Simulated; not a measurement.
# Simulated STM of Cr monolayer on Al(100), started antiferromagnetic, part 2 of 3

What would an STM show on Cr monolayer on Al(100), started antiferromagnetic at several biases?

Plane-wave DFT, PBE, built-in PAW (the session's first sound run).

So far, work function, upper face (eV): step 2 (relaxing the slab) 4.36; step 3 (images and spectra) 4.34.

### Step 4. Another functional: hamiltonian.xc = "rpbe"

This step: plane-wave DFT, RPBE, built-in PAW; Tersoff-Hamann images, but for the change named below.

The geometry is kept and the functional is RPBE; other changes against the main runs: but for the change named below files.

Contents of input.yaml:

```yaml
crystal:
  lattice:
    - [4.05, 0.0, 0.0]
    - [0.0, 4.05, 0.0]
    - [0.0, 0.0, 25.1]
  atoms:
    - { symbol: Al, position: [0.0, 0.0, 0.3386454183] }
    - { symbol: Al, position: [0.5, 0.5, 0.3386454183] }
    - { symbol: Al, position: [0.0, 0.5, 0.4193227092] }
    - { symbol: Al, position: [0.5, 0.0, 0.4193227092] }
    - { symbol: Al, position: [0.0, 0.0, 0.5026893476] }
    - { symbol: Al, position: [0.5, 0.5, 0.5026893487] }
    - { symbol: Al, position: [0.0, 0.5, 0.5855016071] }
    - { symbol: Al, position: [0.5, 0.0, 0.5855016071] }
    - { symbol: Cr, position: [0.0, 0.0, 0.6584416632], spin: 3.0 }
    - { symbol: Cr, position: [0.5, 0.5, 0.6584416406], spin: -3.0 }
magnetization:
  spin_polarized: true
kpoints:
  mp_grid: { grid: [16, 16, 1] }
hamiltonian:
  xc: rpbe
scf:
  occupations: { method: fermi_dirac, width: 0.05 }
  convergence: { dr2_threshold: 1.0e-09 }
  n_extra_bands: 22
efield:
  axis: 3
  dipole_correction: true
  ramp_position: 0.97
  ramp_width: 0.06
output:
  band_densities: [{ e_range: [-1.0, 0] }, { e_range: [0, 1.0] }]
  write_potential: true
  write_density: true
  volumetric_format: npy
```

The run is started by

```
$ dft run input.yaml --threads 4 --pin off --max-ram 6144MiB --backend cpu --events-out ev --progress --plain --runs-dir out
```

Elapsed: 87 s, on 4 threads of Arm Neoverse V1, shared host; peak memory 2.2 GiB; 5.7 min of CPU time.

This step gave:

* energy at zero smearing: -11084.9242 eV
* work function, upper face: 4.209 eV
* work function, lower face: 4.299 eV
* dipole along the normal: 0.008180 e·Å
* decay constant at -1 V: 1.074 Å⁻¹
* decay constant at +1 V: 1.045 Å⁻¹
* step between the vacuum levels: -0.09025 eV

Tip height over the top atom over a1 and a2. Constant current at the density 9.466e-04 e/Å^3, sample bias -1 V.

Values in Å, 12 rows by 16 columns, each cell a mean:
```
3.017 3.015 3.011 3.005 2.998 2.991 2.985 2.981 2.980 2.982 2.987 2.994 3.002 3.008 3.014 3.017
3.012 3.011 3.008 3.004 2.999 2.994 2.990 2.987 2.986 2.988 2.992 2.996 3.002 3.006 3.010 3.012
3.003 3.003 3.002 3.001 3.000 2.999 2.998 2.997 2.997 2.997 2.998 3.000 3.001 3.002 3.003 3.003
2.993 2.993 2.996 2.998 3.001 3.004 3.005 3.007 3.007 3.006 3.005 3.003 3.000 2.997 2.995 2.993
2.983 2.985 2.990 2.995 3.002 3.007 3.012 3.014 3.015 3.013 3.010 3.005 2.999 2.992 2.987 2.984
2.979 2.981 2.987 2.994 3.002 3.009 3.014 3.018 3.018 3.016 3.012 3.006 2.998 2.990 2.984 2.980
2.980 2.982 2.987 2.994 3.002 3.008 3.014 3.017 3.017 3.015 3.011 3.005 2.998 2.991 2.985 2.981
2.986 2.988 2.992 2.996 3.002 3.006 3.010 3.012 3.012 3.011 3.008 3.004 2.999 2.994 2.990 2.987
2.997 2.997 2.998 3.000 3.001 3.002 3.003 3.003 3.003 3.003 3.002 3.001 3.000 2.999 2.998 2.997
3.007 3.006 3.005 3.003 3.000 2.997 2.995 2.993 2.993 2.993 2.996 2.998 3.001 3.004 3.005 3.007
3.015 3.013 3.010 3.005 2.999 2.992 2.987 2.984 2.983 2.985 2.990 2.995 3.002 3.007 3.012 3.014
3.018 3.016 3.012 3.006 2.998 2.990 2.984 2.980 2.979 2.981 2.987 2.994 3.002 3.009 3.014 3.018
```
Columns: a1 from 0 to 0.967; rows upwards: a2 from 0 to 0.967.

Tip height over the top atom over a1 and a2. Constant current at the density 9.466e-04 e/Å^3, sample bias -1 V, tip polarisation 0.4 along the up spin.

Ten even steps from '_' (2.94 Å) to '@' (3.08 Å), each cell a mean:
```
@@@@@@@@%%%%##****++====----::::::----====++****##%%%%@@@@@@
@@@@@@%%%%%%##****++==----::::::::::----==++****##%%%%%%@@@@
@@%%%%%%%%##****++====----::::::::::----====++****##%%%%%%%%
%%%%######****++++==----::::::::::::::----==++++****######%%
######******++++==----::::..........::::----==++++******####
******++++++====----::::..............::::----====++++++****
++++++======------::::......______......::::------======++++
========------::::::......__________......::::::------======
----------::::::......__________________......::::::--------
::::::::::::::......______________________......::::::::::::
::::::::::::........______________________........::::::::::
::::::::::::........______________________........::::::::::
--------::::::::......__________________......::::::::------
====--------::::::......______________......::::::--------==
++==========----::::::......______......::::::----==========
**++++++++======----::::..............::::----======++++++++
####******++++====----::::..........::::----====++++******##
%%########****++====----::::::..::::::----====++****########
%%%%%%%%####****++====--::::::::::::::--====++****####%%%%%%
@@@@@@%%%%####**++++==----::::::::::----==++++**####%%%%@@@@
@@@@@@@@%%%%##****++====----::::::----====++****##%%%%@@@@@@
@@@@@@@@%%%%####**++====----::::::----====++**####%%%%@@@@@@
```
Columns: a1 from 0 to 0.967; rows upwards: a2 from 0 to 0.967.

Tip height over the top atom over a1 and a2. Constant current at the density 9.112e-04 e/Å^3, sample bias +1 V.

Values in Å, 12 rows by 16 columns, each cell a mean:
```
3.05 3.05 3.03 3.02 2.99 2.97 2.95 2.93 2.93 2.94 2.96 2.98 3.01 3.03 3.04 3.05
3.04 3.03 3.03 3.01 3.00 2.98 2.97 2.96 2.95 2.96 2.97 2.99 3.01 3.02 3.03 3.04
3.01 3.01 3.01 3.01 3.00 3.00 2.99 2.99 2.99 2.99 3.00 3.00 3.00 3.01 3.01 3.01
2.98 2.98 2.99 3.00 3.00 3.01 3.02 3.02 3.02 3.02 3.01 3.01 3.00 2.99 2.98 2.98
2.94 2.95 2.97 2.99 3.01 3.02 3.04 3.04 3.04 3.04 3.03 3.01 3.00 2.98 2.96 2.95
2.93 2.94 2.96 2.98 3.01 3.03 3.04 3.05 3.05 3.05 3.04 3.02 2.99 2.97 2.94 2.93
2.93 2.94 2.96 2.98 3.01 3.03 3.04 3.05 3.05 3.05 3.03 3.02 2.99 2.97 2.95 2.93
2.95 2.96 2.97 2.99 3.01 3.02 3.03 3.04 3.04 3.03 3.03 3.01 3.00 2.98 2.97 2.96
2.99 2.99 3.00 3.00 3.00 3.01 3.01 3.01 3.01 3.01 3.01 3.01 3.00 3.00 2.99 2.99
3.02 3.02 3.01 3.01 3.00 2.99 2.98 2.98 2.98 2.98 2.99 3.00 3.00 3.01 3.02 3.02
3.04 3.04 3.03 3.01 3.00 2.98 2.96 2.95 2.94 2.95 2.97 2.99 3.01 3.02 3.04 3.04
3.05 3.05 3.04 3.02 2.99 2.97 2.94 2.93 2.93 2.94 2.96 2.98 3.01 3.03 3.04 3.05
```
Columns: a1 from 0 to 0.967; rows upwards: a2 from 0 to 0.967.

Tip height over the top atom over a1 and a2. Constant current at the density 9.112e-04 e/Å^3, sample bias +1 V, tip polarisation 0.4 along the up spin.

Ten even steps from '0' (2.89 Å) to '9' (3.17 Å), each cell a mean:
```
999988765443211111234456788999
999887765432211111223456778899
988887665432211111223456678888
887776654332111011123345667778
776665544322110001122344556667
555554433221100000112233445555
444443332211100000111223334444
333332221110000000001112223333
222221111100000000000111112222
111111110000000000000001111111
111110000000000000000000001111
111111100000000000000000111111
221111111000000000000011111112
332222221110000000001112222223
444433322211000000011222333444
555544433221100000112233444555
666665543322110001122334556666
777776654332111011123345667777
888877655432211111223455677888
999887765432211111223456778899
999988765433211111233456788999
999988765543211111234556788999
```
Columns: a1 from 0 to 0.967; rows upwards: a2 from 0 to 0.967.

Site moment by atom:

```tsv
atom	site moment (μB)
Al1	-0.02
Al2	0.02
Al3	0.00
Al4	0.00
Al5	0.02
Al6	-0.02
Al7	0.00
Al8	0.00
Cr9	3.44
Cr10	-3.44
```

The work function comes to 4.21 eV, -0.13 eV from the first level.

### Step 5. Another functional: hamiltonian.xc = "r2scan"

This step: plane-wave DFT, r2SCAN, built-in PAW; Tersoff-Hamann images, but for the change named below.

The geometry is kept and the functional is r2SCAN; other changes against the main runs: but for the change named below files and cutoff 420 → 500.

input.yaml: that of step 4 with these lines changed.

```diff
@@ -21,3 +21,3 @@
 hamiltonian:
-  xc: rpbe
+  xc: r2scan
 scf:
```

It took 4.2 min on 4 threads; peak memory 3.2 GiB; 16 min of CPU time.

This step gave:

```
energy at zero smearing        : -11085.4288 eV
work function, upper face      : 4.344 eV
work function, lower face      : 4.454 eV
dipole along the normal        : 0.01001 e·Å
decay constant at -1 V         : 1.132 Å⁻¹
decay constant at +1 V         : 1.117 Å⁻¹
step between the vacuum levels : -0.1105 eV
```

Tip height over the top atom over a1 and a2. Constant current at the density 8.788e-04 e/Å^3, sample bias -1 V.

Ten even steps from '0' (2.985 Å) to '9' (3.013 Å), each cell a mean:
```
999987655321100000112355678999
999887654332110001123345678899
888877654432221112223445677888
777766655443333333334455666777
666655555544444444444555555666
444455555555555555555555555444
333334455666777777766655443333
222233455677778887777655433222
011123345678889998887654332111
000112355678999999987655321100
000112345678999999987654321100
000112355678999999987655321100
001123345678899999887654332110
112223455677888888877655432221
333334455666777777766655443333
444444555556666666665555544444
555555555555444444455555555555
777766655443333333334455666777
887777654433222222233445677778
998887655332111011123355678889
999987654321100000112345678999
999987654321100000112345678999
```
Columns: a1 from 0 to 0.967; rows upwards: a2 from 0 to 0.967.

Tip height over the top atom over a1 and a2. Constant current at the density 8.788e-04 e/Å^3, sample bias -1 V, tip polarisation 0.4 along the up spin.

Ten even steps from '0' (2.95 Å) to '9' (3.07 Å), each cell a mean:
```
999988776544333233344567788999
999988766544332223344566788999
998887765543322222334556778889
888776655433222222233455667788
777666554432221112223445566677
666655443322111111122334455666
555544433221111111112233444555
444433322211100000111222333444
333332221110000000001112223333
333322211100000000000111222333
332222211100000000000111222223
333222211100000000000111222233
333332221110000000001112223333
444333322111000000011122333344
555444332221110001112223344455
665555443322111111122334455556
776665544332221112223344556667
887776655433222222233455667778
888877665443322222334456677888
999887766544332223344566778899
999988776544333233344567788999
999998776554333333345567789999
```
Columns: a1 from 0 to 0.967; rows upwards: a2 from 0 to 0.967.

Tip height over the top atom over a1 and a2. Constant current at the density 9.768e-04 e/Å^3, sample bias +1 V.

Ten even steps from '_' (2.93 Å) to '@' (3.05 Å), each cell a mean:
```
@@@@@@@@%%####**++==--::..__________..::--==++**####%%@@@@@@
@@@@@@%%%%####**++==--::....______....::--==++**####%%%%@@@@
%%%%%%%%####****++==----::::::..::::::----==++****####%%%%%%
##########******++++====--------------====++++******########
**************++++++++++++==========++++++++++++************
++++++++++++++++++**************************++++++++++++++++
------======++++******##################******++++======----
::::::----====++****####%%%%%%%%%%%%%%####****++====----::::
......::::--==++****##%%%%@@@@@@@@@@%%%%##****++==--::::....
______..::--==++**####%%@@@@@@@@@@@@@@%%####**++==--::..____
______..::--==++**####%%@@@@@@@@@@@@@@%%####**++==--::..____
______..::--==++**####%%@@@@@@@@@@@@@@%%####**++==--::..____
____....::--==++**####%%%%@@@@@@@@@@%%%%####**++==--::....__
..::::::----==++****####%%%%%%%%%%%%%%####****++==----::::::
--------====++++******##################******++++====------
======++++++++++++**************************++++++++++++====
**************++++++++++++++++++++++++++++++++++************
##########******++++======----------======++++******########
%%%%%%%%####****++====----::::::::::----====++****####%%%%%%
@@@@@@%%%%##****++==--::::..........::::--==++****##%%%%@@@@
@@@@@@@@%%####**++==--::..__________..::--==++**####%%@@@@@@
@@@@@@@@%%####**++==--::..__________..::--==++**####%%@@@@@@
```
Columns: a1 from 0 to 0.967; rows upwards: a2 from 0 to 0.967.

Tip height over the top atom over a1 and a2. Constant current at the density 9.768e-04 e/Å^3, sample bias +1 V, tip polarisation 0.4 along the up spin.

Ten even steps from '0' (2.89 Å) to '9' (3.16 Å), each cell a mean:
```
999988765543211111234556788999
999888765443211111234456788899
988887665433211111233456678888
887776654432211111223445667778
777665544322111111122344556677
665554443221110001112234445556
444443332211100000111223334444
333333222111000000011122233333
222222111100000000000111122222
111111111000000000000011111111
111111100000000000000000111111
111111110000000000000001111111
222221111100000000000111112222
333322221110000000001112222333
444443332211100000111223334444
555554433221110001112233445555
666665544322111011122344556666
777776654432211111223445667777
888877665432211111223456677888
999887765443211111234456778899
999988765543211111234556788999
999988766543211111234566788999
```
Columns: a1 from 0 to 0.967; rows upwards: a2 from 0 to 0.967.

Site moment by atom:

```tsv
atom	site moment (μB)
Al1	-0.03
Al2	0.03
Al3	0.00
Al4	0.00
Al5	0.02
Al6	-0.02
Al7	0.00
Al8	0.00
Cr9	3.68
Cr10	-3.68
```

The work function comes to 4.34 eV, +0.00 eV from the first level.

### Step 6. The same run with other settings

This step: plane-wave DFT, PBE, built-in PAW; Tersoff-Hamann images.

A run with a changed input: it repeats the earlier run that gave the images with kpoints.mp_grid.grid from [16, 16, 1] to [4, 4, 1]; its output block differs too.

input.yaml: that of step 5 with these lines changed.

```diff
@@ -19,5 +19,5 @@
 kpoints:
-  mp_grid: { grid: [16, 16, 1] }
+  mp_grid: { grid: [4, 4, 1] }
 hamiltonian:
-  xc: r2scan
+  xc: pbe
 scf:
```

The job ended after 12 s (4 threads; peak memory 0.88 GiB).

```tsv
quantity	this run	earlier run	difference
work function, upper face (eV)	4.279	4.341	-0.062
work function, lower face (eV)	4.348	4.363	-0.015
dipole along the normal (e·Å)	0.006192	0.001962	0.0042
decay constant at -1 V (Å⁻¹)	1.098	1.108	-0.010
corrugation at -1 V, setpoint from 3 Å (Å)	0.05424	0.04166	0.013
corrugation at -1 V, setpoint from 3 Å, polarised tip (Å)	0.1573	0.1355	0.022
decay constant at +1 V (Å⁻¹)	1.068	1.070	-0.0019
corrugation at +1 V, setpoint from 3 Å (Å)	0.1261	0.1270	-9.3e-4
```

What moves beyond 0.01 in its unit (for the dipole 0.5 % and 5e-5 e·Å, for corrugations under 0.1 Å a tenth of their size): dipole along the normal (+0.00423 e·Å), work function, upper face (-0.0618 eV), corrugation at -1 V, setpoint from 3 Å (+0.0126 Å), corrugation at -1 V, setpoint from 3 Å, polarised tip (+0.0218 Å) and work function, lower face (-0.0151 eV), among others.

The change shows in the results, which are not taken further.

[end of part 2 of 3]

[Logs are printed without paths, hosts, clocks, repeated set-up lines and the standing remarks that a program may print on its own settings, such as how far it seeks lower states.]

[Hosts, paths, dates, database ids (printed as entryN), source tags and the programs' standing remarks are cut or masked in the printed files.]
